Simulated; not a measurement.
# Quasiparticle gap of MgI2/MgI2/MgI2 (1T multilayer)

Wanted: the gap of MgI2/MgI2/MgI2 (1T multilayer) with a many-body correction, and the time that it takes.

Main program and level: unnamed code; PBEsol, then G0W0 on it, plane waves, PAW.

## (1) The starting structure

The cell holds 9 atoms: 3 Mg and 6 I. Cell: a = 4.210 Å, b = 4.210 Å, c = 60.000 Å, α = 90.0°, β = 90.0°, γ = 120.0°. It derives from I2Mg1. Regions: layer 1 (MgI2), 3 atoms (1 Mg and 2 I); layer 2 (MgI2), 3 atoms (1 Mg and 2 I); layer 3 (MgI2), 3 atoms (1 Mg and 2 I). Vacuum lies along c.

The start is a generated structure, not a measured one. At the settings of the band run the largest force is still 0.07 eV/Å. Spin-orbit coupling is left out unless a step names it. The default PAW set here is soft_2. Its files were made with PBE. The Coulomb interaction is cut off across the vacuum.

## (2) Relaxation

The structure is relaxed first.

This step: DFT, PBEsol-D3(BJ), plane waves, PAW.

input.yaml reads:

```yaml
crystal:
  lattice:
    - [4.21, 0.0, 0.0]
    - [-2.105, 3.6459669499, 0.0]
    - [0.0, 0.0, 60.0]
  atoms:
    - { symbol: Mg, position: [0.0, 0.0, 0.391] }
    - { symbol: I, position: [0.3333333333, 0.6666666667, 0.4188333333] }
    - { symbol: I, position: [0.6666666667, 0.3333333333, 0.3631666667] }
    - { symbol: Mg, position: [0.0, 0.0, 0.5] }
    - { symbol: I, position: [0.3333333333, 0.6666666667, 0.5278333334] }
    - { symbol: I, position: [0.6666666667, 0.3333333333, 0.4721666666] }
    - { symbol: Mg, position: [0.0, 0.0, 0.609] }
    - { symbol: I, position: [0.3333333333, 0.6666666667, 0.6368333333] }
    - { symbol: I, position: [0.6666666667, 0.3333333333, 0.5811666667] }
  periodic: [true, true, false]
kpoints:
  mp_grid: { grid: [6, 6, 1] }
hamiltonian:
  xc: pbesol
  dispersion: d3bj
scf:
  occupations: { method: fermi_dirac, width: 0.02 }
relax:
  f_tol: 0.01
  max_steps: 100
  cell: {}
```

Launch:

```sh
$ dft run input.yaml --threads 8 --pin off --max-ram 17510MiB --backend cpu --events-out ev --progress --plain --runs-dir out
```

Numbers of over 12 decimals in the logs are rounded to 6 here.

The log of the run:

```text
Engine: dft, aarch64-unknown-linux-gnu
Pseudopotentials: kind: paw
Pseudopotential: Mg, paw, valence charge 10, recommended cutoff 420 eV (normal), Mg.paw
Pseudopotential: I, paw, valence charge 17, recommended cutoff 420 eV (normal), I.paw
Functional definition: PBEsol
  exchange = pbesol_x
  correlation = pbesol_c
Crystal: 9 atoms, lattice volume = 920.971 Å³
Basis set: ecut = 420 eV, 17835 PW (Γ), exchange–correlation on 60×60×810 points (8 copies of the dense FFT grid, shifted against one another)
Bands: 80, of which v1, the nominal top of the filled ones, is band 66 counted from 1 (65 counted from 0)
Symmetry: 12 space group operations
Space group: P-3m1 (ITA 164), of the structure as read, at distance tolerance 9.7e-5 Å
k-points: 7 of 36
Non-local potential: Mg, projectors of the file, l = 0: 3, l = 1: 2, l = 2: 1
Non-local potential: I, projectors of the file, l = 0: 2, l = 1: 2, l = 2: 2, l = 3: 2
PAW form: soft (Blöchl's): semilocal exchange-correlation on the pseudo side does not see the compensation charge
PAW frozen core: Mg, regenerated for the run's functional, and the local potential with it (the file was generated under x = pbe(κ = 0.804, μ = 0.219515), c = pbe(β = 0.066725))
PAW frozen core: I, regenerated for the run's functional, and the local potential with it (the file was generated under x = pbe(κ = 0.804, μ = 0.219515), c = pbe(β = 0.066725))
PAW one-centre angular grid: Mg, 110 points (default); XC on 64 Gauss nodes
PAW one-centre angular grid: I, 590 points (default); XC on 64 Gauss nodes
Initial density: superposition of atomic densities (neutral atoms: chi_scale 0, normalization atom), corrected by the library's trained network
Initial wavefunctions: pseudopotential atomic-orbital guess
Functional: x = pbesol(κ = 0.804, μ = 0.123457), c = pbesol(β = 0.046)
SCF iter   1: F=—  HF=-50341.651798 eV  |F-HF|=—  |Δ(HF+E_count)|=         —  Δρ=1.25e-3  dr2=2.34e-2  ethr=1.77e-3  ⟨swp⟩=18.6  Hψ=3791  notcnv=0  defer=15
preconditioner: auto → Resta (q_TF=auto, 1.974 Å⁻¹)  ε∞=1.7  [insulator: Δε(μ)=3.404 eV  Ē_g=9.912 eV  σ=0.020 eV  W_gap=1.00  n_scr=150 (ndim 8)  ℏωp=8.5 eV  f_vac=0.666  D(μ)=0.00/eV (n_scr^D=0)  ε∞_Penn≈1.7  vacuum switching on, ρ_ref=7.1e-3 e/Å³]
SCF iter   2: F=—  HF=-50341.642463 eV  |F-HF|=—  |Δ(HF+E_count)|=   9.33e-3  Δρ=6.01e-4  dr2=5.20e-3  ethr=1.77e-5  ⟨swp⟩=4.4  Hψ=1302  notcnv=0  defer=56
SCF iter   3: F=—  HF=-50341.642451 eV  |F-HF|=—  |Δ(HF+E_count)|=   1.26e-5  Δρ=2.94e-4  dr2=1.31e-3  ethr=3.94e-6  ⟨swp⟩=3.1  Hψ=832  notcnv=0  defer=56
SCF iter   4: F=—  HF=-50341.642651 eV  |F-HF|=—  |Δ(HF+E_count)|=   2.00e-4  Δρ=9.80e-5  dr2=8.76e-5  ethr=9.95e-7  ⟨swp⟩=2.9  Hψ=714  notcnv=0  defer=56
SCF iter   5: F=—  HF=-50341.642526 eV  |F-HF|=—  |Δ(HF+E_count)|=   1.25e-4  Δρ=1.92e-5  dr2=7.93e-6  ethr=6.64e-8  ⟨swp⟩=3.3  Hψ=935  notcnv=0  defer=56
SCF iter   6: F=—  HF=-50341.642529 eV  |F-HF|=—  |Δ(HF+E_count)|=   3.46e-6  Δρ=7.07e-6  dr2=3.68e-7  ethr=6.01e-9  ⟨swp⟩=3.6  Hψ=1088  notcnv=0  defer=56
SCF iter   7: F=-50341.642531 eV  HF=-50341.642530 eV  |F-HF|=2.90e-7  |Δ(HF+E_count)|=   1.25e-6  Δρ=2.37e-6  dr2=5.99e-8  ethr=7.58e-11  ⟨swp⟩=6.9  Hψ=2060  notcnv=0
SCF 1 converged in 7 iterations: F = -50341.642531 eV  dr2 = 5.99e-8
  greatest PAW one-centre occupation: 1.000 electrons in one spin orbital (limit 2), on the Mg atom at site 3 (counted from 0), in its partial waves of l = 0
relax step   1: F+E_penalty+E_count = -50341.64253076 eV  Δ(F+E_penalty+E_count) = +0.000e0 eV  max|allowed force component| = 2.493e-1 eV/Å  Δτ_max = 0.0000 Å  P = -4.795 N/m  Ω = 920.971 Å³  fix = [c, alpha, beta]  reactions: c -0.000 N/m  (7 SCF iters, dr2 threshold 1.00e-7 eV, accepted)
[...]
relax step   2: F+E_penalty+E_count = -50341.78863038 eV  Δ(F+E_penalty+E_count) = -1.461e-1 eV  max|allowed force component| = 5.874e-2 eV/Å  Δτ_max = 0.0295 Å  P = -1.339 N/m  Ω = 880.888 Å³  energy of the carried Pulay correction = +1.524e-3 eV  fix = [c, alpha, beta]  reactions: c -0.000 N/m  (6 SCF iters, dr2 threshold 9.00e-7 eV, accepted)
[...]
relax step   3: F+E_penalty+E_count = -50341.77445866 eV  Δ(F+E_penalty+E_count) = +1.417e-2 eV  max|allowed force component| = 2.253e-1 eV/Å  Δτ_max = 0.0916 Å  P = +0.986 N/m  Ω = 841.448 Å³  energy of the carried Pulay correction = +3.091e-3 eV  fix = [c, alpha, beta]  (6 SCF iters, dr2 threshold 6.42e-7 eV, rejected (line search))
[...]
relax step   4: F+E_penalty+E_count = -50341.80727183 eV  Δ(F+E_penalty+E_count) = -1.864e-2 eV  max|allowed force component| = 2.869e-2 eV/Å  Δτ_max = 0.0445 Å  P = -0.195 N/m  Ω = 862.862 Å³  energy of the carried Pulay correction = +2.232e-3 eV  fix = [c, alpha, beta]  reactions: c -0.000 N/m  (11 SCF iters, accepted)
[...]
relax step   5: F+E_penalty+E_count = -50341.80839520 eV  Δ(F+E_penalty+E_count) = -1.123e-3 eV  max|allowed force component| = 7.026e-3 eV/Å  Δτ_max = 0.0206 Å  P = -0.032 N/m  Ω = 859.104 Å³  energy of the carried Pulay correction = +2.381e-3 eV  fix = [c, alpha, beta]  reactions: c -0.000 N/m  (6 SCF iters, dr2 threshold 5.14e-8 eV, accepted)
[...]
relax step   6: F+E_penalty+E_count = -50341.80849413 eV  Δ(F+E_penalty+E_count) = -9.893e-5 eV  max|allowed force component| = 4.240e-3 eV/Å  Δτ_max = 0.0175 Å  P = +0.010 N/m  Ω = 858.382 Å³  energy of the carried Pulay correction = +2.410e-3 eV  fix = [c, alpha, beta]  reactions: c +0.000 N/m  (10 SCF iters, accepted)
[...]
relax step   7: F+E_penalty+E_count = -50341.80595090 eV  Δ(F+E_penalty+E_count) = +2.543e-3 eV  max|allowed force component| = 4.248e-3 eV/Å  Δτ_max = 0.0000 Å  P = +0.010 N/m  Ω = 858.382 Å³  fix = [c, alpha, beta]  reactions: c +0.000 N/m  stress off target by 1.04e-2 N/m on what of the cell is left free  SCF on the basis re-selected at this cell (its energy is not comparable with the rows above)  (7 SCF iters)
basis re-selected at this cell: Δ(F+E_penalty+E_count) = +2.543e-3 eV, ΔP = +0.000 N/m vs the last step (what re-selecting the basis moved, of the pressure what is left beyond the Pulay correction that the steps carried, after the strain that the cell walked since its last selection, with what the two solves' SCF thresholds leave and, on support functions, any second-order correction that the steps lacked; it is no m [...]
SCF converged after 7 iterations
Free energy (F): -50341.805951 eV
Harris-Foulkes:  -50341.805951 eV  (|F-HF|=2.10e-9)
Internal energy: -50341.805951 eV  (E = F + TS)
E sigma→0 (E₀):  -50341.805951 eV
Fermi energy:    -4.485725 eV
--- Per-component energies (eV) ---
  E_band       = -4844.900291
  E_kinetic    = 1367.367452
  E_local      = -957434.719054  (includes V_loc(G=0)·N_el)
  E_nonlocal   = -242.992846
  E_hartree    = 477469.420669
  E_xc         = -850.735997
  E_vxc        = -884.494346  (∫ρ·V_xc dr)
  E_paw        = -29266.600665  (= ΣΔE_a)
  E_vpaw       = -2588.902604  (= ΣTr[D̂ρ^β])
  E_aug_tail   = 0.000057  (compensation charges beyond the density's cutoff)
  E_ewald      = 458616.236761
  E_disp       = -2.431767  (pairwise vdW)
  E_core_change = 2.649439  (= ΣΔE_core)
  E_smearing   = -0.000000  (= −TS)
  E_closure    = -0.000000  (closes the sum)
  Σ components = -50341.805951   (vs F -50341.805951, Δ=0.00e0)
--- Forces (eV/Å), atoms counted from 1 ---
  atom   1  Mg     0.00000000    -0.00000000    -0.00128191
  atom   2  I      0.00000000    -0.00000000     0.00222536
  atom   3  I     -0.00000000     0.00000000     0.00114475
  atom   4  Mg     0.00000000     0.00000000     0.00000000
  atom   5  I      0.00000000    -0.00000000     0.00424790
  atom   6  I     -0.00000000     0.00000000    -0.00424790
  atom   7  Mg    -0.00000000     0.00000000     0.00128191
  atom   8  I      0.00000000    -0.00000000    -0.00114475
  atom   9  I     -0.00000000     0.00000000    -0.00222536
  max |Σ_I F_I| component: 4.63e-18 eV/Å
--- 2D stress c σ (N/m, compression-positive) ---
        0.010426       0.000000       0.000000
        0.000000       0.010426       0.000000
        0.000000       0.000000       0.000000
  P = ½ c Tr σ = 0.0104 N/m
--- Relaxed structure (6 steps of the walk, 5 accepted, 1 SCFs on fresh bases) ---
  F+E_penalty+E_count = -50341.80595090 eV   max|allowed force component| = 4.248e-3 eV/Å   (the final SCF, on the basis selected at the relaxed cell)
  cell:  # Å, volume = 858.3815 Å³
    - [4.064426, 0.0, 0]
    - [-2.032213, 3.519896, 0]
    - [0, 0, 60.0]
  atoms:
    - { symbol: Mg, position: [-1.5898545591960961e-18, 0, 0.390130] }
    - { symbol: I, position: [0.333333, 0.666667, 0.418022] }
    - { symbol: I, position: [0.666667, 0.333333, 0.362146] }
    - { symbol: Mg, position: [0, 0, 0.5] }
    - { symbol: I, position: [0.333333, 0.666667, 0.527828] }
    - { symbol: I, position: [0.666667, 0.333333, 0.472172] }
    - { symbol: Mg, position: [1.589854559196096e-18, 0, 0.609870] }
    - { symbol: I, position: [0.333333, 0.666667, 0.637854] }
    - { symbol: I, position: [0.666667, 0.333333, 0.581978] }
```

Run time: 29 s. Hardware: 8 threads of Arm Neoverse V1, shared host; peak memory 2.4 GiB.

Relaxation path:

```
step  energy less that of the first step (eV)  largest force component (eV/Å)  volume (Å³)
   1                                   0.0000                          0.2493       920.97
   2                                  -0.1461                          0.0587       880.89
   3                                  -0.1319                          0.2253       841.45
   4                                  -0.1647                          0.0287       862.86
   5                                  -0.1659                          0.0070       859.10
   6                                  -0.1660                          0.0042       858.38
  7*                                  -0.1634                          0.0042       858.38
```

Relaxation steps marked * repeat the geometry before them on a plane-wave basis chosen anew for their cell, so energy and pressure can jump there. Relaxation step 3 was tried and not accepted.

The run keeps the 12 symmetry operations that it works with, so distortions that break them were not tested.

```
cell as run  before  after  change
      a (Å)   4.210  4.064  -3.5 %
      b (Å)   4.210  4.064  -3.5 %
```

The atoms that moved most (Å, along periodic axes as changes of fractional coordinates times the final cell, across vacuum about the mean position):

```
atom     dx     dy      dz  length
  I3  0.000  0.000  -0.061   0.061
  I8  0.000  0.000   0.061   0.061
 Mg7  0.000  0.000   0.052   0.052
 Mg1  0.000  0.000  -0.052   0.052
  I9  0.000  0.000   0.049   0.049
  I2  0.000  0.000  -0.049   0.049
```

## (3) Bands along the symmetry lines

Levels along a band path and on the mesh show where this functional puts the band edges.

This step: DFT, PBEsol, plane waves, PAW.

The cell differs from the one that the last finished run ended in (c 60.000 → 56.300 Å).

input.yaml reads:

```yaml
crystal:
  lattice:
    - [4.0644261213, 0.0, 0.0]
    - [-2.0322130607, 3.5198962729, 0.0]
    - [0.0, 0.0, 56.3]
  atoms:
    - { symbol: Mg, position: [0.0, 0.0, 0.382909223] }
    - { symbol: I, position: [0.3333333333, 0.6666666667, 0.4126344329] }
    - { symbol: I, position: [0.6666666667, 0.3333333333, 0.353086337] }
    - { symbol: Mg, position: [0.0, 0.0, 0.5] }
    - { symbol: I, position: [0.3333333333, 0.6666666667, 0.529656944] }
    - { symbol: I, position: [0.6666666667, 0.3333333333, 0.470343056] }
    - { symbol: Mg, position: [0.0, 0.0, 0.617090777] }
    - { symbol: I, position: [0.3333333333, 0.6666666667, 0.646913663] }
    - { symbol: I, position: [0.6666666667, 0.3333333333, 0.5873655671] }
  periodic: [true, true, false]
kpoints:
  mp_grid: { grid: [6, 6, 1] }
  band_path:
    path:
      - [0, 0, 0]
      - [0.5, 0, 0]
      - [0.3333333333333, 0.3333333333333, 0]
      - [0, 0, 0]
    npoints: 10
hamiltonian:
  xc: pbesol
scf:
  occupations: { method: fermi_dirac, width: 0.02 }
  n_extra_bands: 7
output:
  eigenvalues: true
  forces: true
  stress: true
  write_density: true
  write_potential: true
  elf: true
  volumetric_format: npy
```

The log of the run:

```text
[...]
Crystal: 9 atoms, lattice volume = 805.448 Å³
Basis set: ecut = 420 eV, 15741 PW (Γ), exchange–correlation on 60×60×768 points (8 copies of the dense FFT grid, shifted against one another)
Bands: 73, of which v1, the nominal top of the filled ones, is band 66 counted from 1 (65 counted from 0)
Symmetry: 12 space group operations
[...]
k-points: 7 of 36
[...]
SCF iter   1: F=—  HF=-50339.383923 eV  |F-HF|=—  |Δ(HF+E_count)|=         —  Δρ=1.38e-3  dr2=2.35e-2  ethr=1.77e-3  ⟨swp⟩=20.4  Hψ=3480  notcnv=0
[...]
SCF iter   7: F=-50339.374189 eV  HF=-50339.374189 eV  |F-HF|=5.03e-8  |Δ(HF+E_count)|=   1.93e-6  Δρ=2.05e-6  dr2=6.03e-8  ethr=7.58e-11  ⟨swp⟩=27.4  Hψ=5010  notcnv=0
SCF 1 converged in 7 iterations: F = -50339.374189 eV  dr2 = 6.03e-8
[...]
NSCF: frozen V_eff on 31 k-points
SCF converged after 7 iterations
Free energy (F): -50339.374189 eV
[...]
Internal energy: -50339.374189 eV  (E = F + TS)
E sigma→0 (E₀):  -50339.374189 eV
Fermi energy:    -4.485611 eV
[...]
--- Forces (eV/Å), atoms counted from 1 ---
  atom   1  Mg    -0.00000000     0.00000000    -0.04020422
  atom   2  I      0.00000000    -0.00000000    -0.02957554
  atom   3  I     -0.00000000     0.00000000    -0.06912425
  atom   4  Mg     0.00000000    -0.00000000     0.00000000
  atom   5  I      0.00000000    -0.00000000    -0.00378694
  atom   6  I     -0.00000000     0.00000000     0.00378694
  atom   7  Mg     0.00000000    -0.00000000     0.04020422
  atom   8  I      0.00000000    -0.00000000     0.06912425
  atom   9  I      0.00000000     0.00000000     0.02957554
  max |Σ_I F_I| component: 2.08e-17 eV/Å
--- 2D stress c σ (N/m, compression-positive) ---
        2.719619      -0.000000       0.000000
        0.000000       2.719619       0.000000
        0.000000       0.000000       0.000000
  P = ½ c Tr σ = 2.7196 N/m
--- Band table (eV; the first three rows and the last of 7) ---
  k-point 0: bands = [... 62 lower, -6.2770, -6.2770, -6.2408, -6.2408, -2.3161, -1.9651 (-1.9651°), -1.5358 (-1.5358°), -1.4882 (-1.4882°), ... 3 higher]
  k-point 1: bands = [... 62 lower, -6.5004, -6.3879, -6.3838, -6.3181, -1.5397 (-1.5397°), -1.4364 (-1.4364°), -1.3107 (-1.3107°), -0.8469 (-0.8469°), ... 3 higher]
  k-point 2: bands = [... 62 lower, -6.8232, -6.7698, -6.6749, -6.5718, -2.4067, -2.1989, -2.0738, -1.2436, ... 3 higher]
  k-point 6: bands = [... 62 lower, -7.2164, -7.2164, -6.8867, -6.8867, -2.3826, -1.9465, -1.4455, -0.5035, ... 3 higher]
  ° read free of the cell's end (the report's vacuum.weakly_bound_levels)
```

It took 13 s on 8 threads; peak memory 2.8 GiB; 98 s of CPU time.

The column dr2 measures how far the density is from self-consistency, as an energy; F and HF (Harris–Foulkes) agree once it is small.

This step gave:

```yaml
filled_bands: 66
gap: 3.522 eV
valence_top_at: Γ
conduction_bottom_at: k = (0.450, 0.000, 0.000)
least_direct_gap: 3.925 eV
cell_height: 56.3 Å
thickness_between_outer_atoms: 16.54 Å
ionisation_potential_top_face: 6.241 eV
electron_affinity_top_face: 2.719 eV
```

Over mesh and path the gap is 3.522 eV, from k = Γ to k = (0.450, 0.000, 0.000). The least direct gap found is 3.925 eV, at k = Γ. On the 6×6×1 mesh alone the same run gives 3.524 eV, so that mesh misses an edge of PBEsol: 3.524 − 3.522 = +0.002 eV.

The electronic bands at the labelled points (eV, zero at the top of the highest nominally filled band):

```
  point  band 63  band 64  band 65  band 66  band 67  band 68  band 69  band 70
      Γ    -0.04    -0.04     0.00     0.00     3.92     4.28     4.71     4.75
halfway    -0.42    -0.29    -0.29    -0.20     4.28     4.51     4.67     5.32
      M    -0.86    -0.74    -0.58    -0.46     3.52     3.53     3.63     4.89
halfway    -0.95    -0.90    -0.68    -0.63     4.00     4.11     4.23     5.58
      K    -0.98    -0.98    -0.65    -0.65     3.86     4.29     4.80     5.74
halfway    -0.72    -0.64    -0.42    -0.31     4.75     4.83     4.86     5.84
      Γ    -0.04    -0.04     0.00     0.00     3.92     4.28     4.71     4.75
```

Valence density in the ca plane at fractional y = 0.000, with atoms of Mg within 0.2 Å of it. It is the smooth field of the valence electrons, not physical close to the nuclei.

Ten steps, logarithmic in the rise over the least value, from '0' (0 e/Å³) to '9' (24 e/Å³), each cell a mean:
```
00000000000000000000000588500000000000000488
00000000000000000000000133100000000000000134
00000000000000000000110000001100000000111000
00000000000000000001111000011111000001111000
00000000000000000011111000011111000011111100
00000000000000000011211000011211000011211100
00000000000000000011111000011111000011111000
00000000000000000001111000011110000001111000
00000000000000000000000111100000000000000011
00000000000000000000000366300000000000000267
00000000000000000000001699610000000000000599
```
Columns run along c (16.0 Å, from fractional 0.23 to 0.51 of the cell), rows up along a (4.1 Å). Atoms in or near the plane, at fractional coordinates: Mg at (0.38, 0.00), Mg at (0.50, 0.00).

Electrostatic potential energy in the ca plane at fractional y = 0.000, with atoms of Mg within 0.2 Å of it. With pseudopotentials it is smooth inside the atoms' cores, unlike the true potential.

Ten even steps from '0' (-39 eV) to '9' (0 eV), each cell a mean:
```
99999999999999999999986100168999999999987200
99999999999999999999987522578999999999987632
99999999999999999999998777788999999999998877
99999999999999999998888888888889999998888888
99999999999999999988788999988788999988788999
99999999999999999987788999988778999988778999
99999999999999999998888999988889999998888999
99999999999999999999888888888899999999888888
99999999999999999999988655688999999999998755
99999999999999999999987300378999999999987400
99999999999999999999986000068999999999986100
```
Columns run along c (16.0 Å, from fractional 0.23 to 0.51 of the cell; values clipped at the 3rd and 97th percentile), rows up along a (4.1 Å). Atoms in or near the plane, at fractional coordinates: Mg at (0.38, 0.00), Mg at (0.50, 0.00).

(Part 1 of 2 ends here.)

[Paths, hosts, dates, memory and timing lines, banners, echoed tables and standing remarks are left out of the program output.]

[Logs are printed without paths, hosts, clocks, repeated set-up lines and the standing remarks that a program may print on its own settings, such as how far it seeks lower states.]

[Runs of the session that timed out or met a known fault of the program may be left out.]

[Cells called generated may have been cut or substituted from an entry of the Crystallography Open Database or the Materials Project.]

[Hosts, paths, dates, database ids (printed as entryN), source tags and the programs' standing remarks are cut or masked in the printed files.]
